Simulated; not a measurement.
# From PBE to G0W0: SnS (puckered layers in the stacking of the orthorhombic crystal), part 3 of 3

Wanted: the gap of SnS (puckered layers in the stacking of the orthorhombic crystal) with a many-body correction, and the time that it takes.

PBE, then G0W0 on it, plane waves, PAW. Known limits of the many-body steps: finite bands, screening cutoff and k mesh; no spin-orbit coupling in G0W0.

So far. Step 2 (The PBE band structure): Over mesh and path the gap is 0.918 eV, from k = (0.450, 0.000, 0.000) to k = (0.000, 0.333, 0.000). The least direct gap found is 1.187 eV, at k = (0.000, 0.333, 0.000). On the 4×6×1 mesh alone the same run gives 0.969 eV, so that mesh misses an edge of PBE: 0.969 − 0.918 = +0.051 eV. The program's warnings for this run: xc potential rough in thin density.

**4. Spin-orbit coupling**

This run has two-component orbitals with spin-orbit coupling.

This step: DFT, PBE with spin-orbit coupling, plane waves, PAW.

input.yaml

```yaml
crystal:
  lattice:
    - [4.2639620041, 0.0, 0.0]
    - [0.0, 4.0191213987, 0.0]
    - [0.0, 0.0, 51.3]
  atoms:
    - { symbol: Sn, position: [0.1039745906, 0.25, 0.3632162494] }
    - { symbol: Sn, position: [0.6094063758, 0.75, 0.4199363656] }
    - { symbol: S, position: [0.5243604677, 0.75, 0.3693505101] }
    - { symbol: S, position: [0.0250223334, 0.25, 0.4136603584] }
    - { symbol: Sn, position: [0.8941586969, 0.75, 0.5285210091] }
    - { symbol: Sn, position: [0.3941586969, 0.25, 0.4714789909] }
    - { symbol: S, position: [0.4830775357, 0.25, 0.5223380763] }
    - { symbol: S, position: [0.9830775357, 0.75, 0.4776619237] }
    - { symbol: Sn, position: [0.1094063758, 0.25, 0.5800636344] }
    - { symbol: Sn, position: [0.6039745906, 0.75, 0.6367837506] }
    - { symbol: S, position: [0.5250223334, 0.75, 0.5863396416] }
    - { symbol: S, position: [0.0243604677, 0.25, 0.6306494899] }
  periodic: [true, true, false]
kpoints:
  mp_grid: { grid: [4, 6, 1] }
  band_path:
    path:
      - [0.0, 0.0, 0.0]
      - [0.5, 0.0, 0.0]
      - [0.5, 0.5, 0.0]
      - [0.0, 0.5, 0.0]
      - [0.45, 0.0, 0.0]
      - [0.0, 0.3333333333, 0.0]
    npoints: 1
hamiltonian:
  xc: pbe
scf:
  occupations: { method: fermi_dirac, width: 0.02 }
  n_extra_bands: 16
magnetization:
  noncollinear: true
  spin_orbit: true
output:
  eigenvalues: true
```

Run with:

```console
dft run input.yaml --threads 3 --pin off --max-ram 92160MiB --backend cuda --events-out ev --progress --plain --runs-dir out --devices 1 --max-vram 13GiB  # rebuilt from the run's record
```

Numbers of over 12 decimals in the logs are rounded to 6 here.

The program printed:

```text
[...]
GPUs: using 1 of 1 available (devices: 1).
[...]
non-collinear run that drives no moment, with spin-orbit: no starting moment large enough to seed its density (crystal.atoms[].spin), no starting occupations that ask for one, no magnetisation constraint and no magnetic field, so the semilocal B_xc is pinned to zero
[...]
GPU FFT provider: cuFFT
GPU libraries: cuBLAS 13.8.2, cuFFT 12.4.0, cuSOLVER 12.3.4
Crystal: 12 atoms, lattice volume = 879.148 Å³
Basis set: ecut = 420 eV, 17165 PW (Γ)
Bands: 136, of which v1, the nominal top of the filled ones, is band 120 counted from 1 (119 counted from 0)
Symmetry: 4 space group operations + 4 with time reversal
[...]
k-points: 12 of 24 (time reversal used)
Projection manifold: j_resolved (fully-relativistic pseudo-atomic orbitals)
[...]
GPU buffer pool allocated for 291600 grid points (all kernels)
[...]
SCF iter   1: F=—  HF=-41577.859916 eV  |F-HF|=—  |Δ(HF+E_count)|=         —  Δρ=2.08e-2  dr2=7.88e0  dr2_m=0.00e0 (ungated)  ethr=3.10e-3  |M|=0.00e0 ∫|m|=0.00e0 μB  |m|>n=0.0e0 m-floor=0.0e0 τ_xc=0.0e0  β_m=0.30  ⟨swp⟩=11.2  Hψ=10051  notcnv=0
[...]
spin=Noncollinear: Resta preconditioning applied to the charge; magnetization (m_x, m_y, m_z) channels mix plain (no charge-response kernel on spin).
SCF iter   2: F=—  HF=-41575.954371 eV  |F-HF|=—  |Δ(HF+E_count)|=    1.91e0  Δρ=1.03e-2  dr2=1.39e0  dr2_m=0.00e0 (ungated)  ethr=3.10e-3  |M|=0.00e0 ∫|m|=0.00e0 μB  |m|>n=0.0e0 m-floor=0.0e0 τ_xc=0.0e0  β_m=0.40  ⟨swp⟩=3.4  Hψ=2843  notcnv=0  defer=114
[...]
SCF iter  11: F=-41575.690227 eV  HF=-41575.690227 eV  |F-HF|=7.43e-9  |Δ(HF+E_count)|=   4.10e-8  Δρ=1.24e-6  dr2=1.40e-8  dr2_m=0.00e0 (ungated)  ethr=8.33e-11  |M|=0.00e0 ∫|m|=0.00e0 μB  |m|>n=0.0e0 m-floor=0.0e0 τ_xc=0.0e0  ⟨swp⟩=17.9  Hψ=7692  notcnv=0
SCF 1 converged in 11 iterations: F = -41575.690227 eV  dr2 = 1.40e-8
[...]
SCF converged after 11 iterations
Magnetization: |M| = 0.0000 μB,  M = (+0.0000, +0.0000, +0.0000) μB
Absolute magnetization: 0.0000 μB (∫|m|)
  site 0: m = (+0.0000, +0.0000, +0.0000) μB, |m| = 0.0000 μB  (R = 1.08 Å)
  site 1: m = (+0.0000, +0.0000, +0.0000) μB, |m| = 0.0000 μB  (R = 1.08 Å)
  site 2: m = (+0.0000, +0.0000, +0.0000) μB, |m| = 0.0000 μB  (R = 1.08 Å)
  site 3: m = (+0.0000, +0.0000, +0.0000) μB, |m| = 0.0000 μB  (R = 1.08 Å)
  site 4: m = (+0.0000, +0.0000, +0.0000) μB, |m| = 0.0000 μB  (R = 1.09 Å)
  site 5: m = (+0.0000, +0.0000, +0.0000) μB, |m| = 0.0000 μB  (R = 1.09 Å)
  site 6: m = (+0.0000, +0.0000, +0.0000) μB, |m| = 0.0000 μB  (R = 1.09 Å)
  site 7: m = (+0.0000, +0.0000, +0.0000) μB, |m| = 0.0000 μB  (R = 1.09 Å)
  site 8: m = (+0.0000, +0.0000, +0.0000) μB, |m| = 0.0000 μB  (R = 1.08 Å)
  site 9: m = (+0.0000, +0.0000, +0.0000) μB, |m| = 0.0000 μB  (R = 1.08 Å)
  site 10: m = (+0.0000, +0.0000, +0.0000) μB, |m| = 0.0000 μB  (R = 1.08 Å)
  site 11: m = (+0.0000, +0.0000, +0.0000) μB, |m| = 0.0000 μB  (R = 1.08 Å)
Free energy (F): -41575.690227 eV
[...]
Internal energy: -41575.690227 eV  (E = F + TS)
E sigma→0 (E₀):  -41575.690227 eV
Fermi energy:    -3.905284 eV
[...]
--- Band table (eV; the first three rows and the last of 12) ---
  k-point 0: bands = [... 116 lower, -4.8570, -4.8570, -4.8506, -4.8506, -3.3008, -3.3008, -2.3743, -2.3743, ... 12 higher]
  k-point 1: bands = [... 116 lower, -4.9655, -4.9618, -4.8521, -4.8505, -3.0806, -3.0781, -2.2212, -2.2187, ... 12 higher]
  k-point 2: bands = [... 116 lower, -4.8603, -4.8593, -4.6024, -4.5957, -3.4364, -3.4277, -3.0375, -3.0154, ... 12 higher]
  k-point 11: bands = [... 116 lower, -5.8598, -5.8598, -5.8597, -5.8597, -1.6513, -1.6513, -1.5724, -1.5724, ... 12 higher]
  ° read free of the cell's end (the report's vacuum.weakly_bound_levels)
```

It took 9.7 s on 1 × NVIDIA H100 80GB HBM3 (shared by 6 runs) with 3 threads of AMD EPYC 7R13 (Zen 3), shared host; peak memory 1.6 GiB.

This step gave:

```
gap                             : 0.8905 eV
valence top at                  : k = (0.450, 0.000, 0.000)
conduction bottom at            : k = (0.000, 0.333, 0.000)
least direct gap                : 1.159 eV
cell height                     : 51.3 Å
thickness between outer atoms   : 14.03 Å
ionisation potential (top face) : 4.327 eV
electron affinity (top face)    : 3.436 eV
```

Over mesh and listed points the gap is 0.891 eV, from k = (0.450, 0.000, 0.000) to k = (0.000, 0.333, 0.000). The least direct gap found is 1.159 eV, at k = (0.000, 0.333, 0.000). On the 4×6×1 mesh alone the same run gives 0.942 eV, so that mesh misses an edge of PBE+SOC: 0.942 − 0.891 = +0.051 eV. PBE+SOC against PBE: 0.891 − 0.918 = −0.027 eV, with the same mesh, set of files (read in its fully relativistic form for the spin-orbit run) and cutoff, and both edges at the same k points. The spin-orbit run sees mesh and listed points alone, so its gap is an upper bound: the coupling can move an edge off these points, the more so as this crystal has no centre of inversion, and the change over the zone, its sign included where it is small, is not known.

**5. Side by side**

Each gap is the least one over the points named; times are wall times on shared hosts, not benchmarks. A G0W0 time includes the run's own self-consistent start. Runs with listed points see these and the mesh alone, so an edge that moves elsewhere is missed. Rows marked * are further runs, not shown as steps, whose inputs differ from the G0W0 step on the same start in the columns given; solver thresholds can differ too.

```csv
level,mesh,"files, cutoff","bands summed, screening",points,gap (eV),valence top,conduction bottom,least direct gap (eV),time
PBE,4×6×1,"soft_2 PAW, 420 eV",-,mesh and path,0.918,"(0.450, 0.000, 0.000)","(0.000, 0.333, 0.000)",1.187,11 s
PBE+SOC,4×6×1,"soft_2 PAW, 420 eV",-,mesh and listed points,0.891,"(0.450, 0.000, 0.000)","(0.000, 0.333, 0.000)",1.159,9.7 s
G0W0@PBE*,6×6×1,"soft_2 PAW, 420 eV","765, 50 eV",12 of 16 irreducible mesh points,1.242,"(-0.500, 0.000, 0.000)","(0.000, 0.333, 0.000)",1.557,3.6 min
G0W0@PBE,6×6×1,"soft_2 PAW, 420 eV","1764, 90 eV",12 of 16 irreducible mesh points,1.358,"(-0.500, 0.000, 0.000)","(0.000, 0.333, 0.000)",1.658,13 min
```

**6. Summary of results**

```json
{
  "PBE gap over mesh and path": "0.918 eV, from k = (0.450, 0.000, 0.000) to k = (0.000, 0.333, 0.000)",
  "G0W0@PBE gap over 12 of 16 irreducible mesh points": "1.358 eV, from k = (-0.500, 0.000, 0.000) to k = (0.000, 0.333, 0.000)",
  "PBE+SOC gap over mesh and listed points": "0.891 eV",
  "GW settings": "6×6×1 mesh, 1704 empty bands, screening to 90 eV",
  "known limits": "finite bands, screening cutoff and k mesh; no spin-orbit coupling in G0W0"
}
```

What this shows: Over 12 of 16 irreducible mesh points the G0W0 gap is 1.358 eV, from k = (-0.500, 0.000, 0.000) to k = (0.000, 0.333, 0.000). The PBE gap of this run on the mesh is 0.968 eV. The two states that bound the G0W0 gap lie that far apart at the start, so the correction of the gap is 1.358 − 0.968 = +0.390 eV. The valence state moves by −4.637 − (−4.376) = −0.261 eV and the conduction state by −3.279 − (−3.407) = +0.128 eV, on the run's own scale; with 765 bands the edge states move by +0.053 and +0.327 eV, so the split between the edges depends on the bands and cutoff. Over mesh and path, PBE puts the valence top at k = (0.450, 0.000, 0.000), where no G0W0 correction was computed. The G0W0 gap over the whole zone is therefore not known from this run; at its settings it can only be equal to or under the 1.358 eV found, and no correction is carried over from another point. For the start itself the gap is 0.918 eV over mesh and path and 0.968 eV on the mesh of the G0W0 run, in runs that differ in mesh (4×6×1 and 6×6×1). From 765 bands and 50 eV to 1764 bands and 90 eV the gap moves by 1.358 − 1.242 = +0.116 eV; bands and screening cutoff rise together, so their parts are not told apart. Two runs can't test a law of convergence, so the limit is not known. PBE+SOC against PBE: 0.891 − 0.918 = −0.027 eV, with the same mesh, set of files (read in its fully relativistic form for the spin-orbit run) and cutoff, and both edges at the same k points. The spin-orbit run sees mesh and listed points alone, so its gap is an upper bound: the coupling can move an edge off these points, the more so as this crystal has no centre of inversion, and the change over the zone, its sign included where it is small, is not known. What spin-orbit coupling does to the G0W0 levels was not computed, so no sum with the G0W0 gap is formed. For the G0W0 step: the program's warnings for this run: subspace factor gpu capped. The G0W0 runs are scalar-relativistic. No pair of G0W0 runs that differ in the mesh alone is shown (6×6×1 is a supercell whose nearest images lie 24 Å apart), so the error from the mesh is not known here. G0W0 is shown with one set of atomic data (soft_2 PAW), so the error from the files is not known here.

[Paths, hosts, dates, memory and timing lines, banners, echoed tables and standing remarks are left out of the program output.]

[Logs are printed without paths, hosts, clocks, repeated set-up lines and the standing remarks that a program may print on its own settings, such as how far it seeks lower states.]

[Runs of the session that timed out or met a known fault of the program may be left out.]

[Cells called generated may have been cut or substituted from an entry of the Crystallography Open Database or the Materials Project.]

[Hosts, paths, dates, database ids (printed as entryN), source tags and the programs' standing remarks are cut or masked in the printed files.]
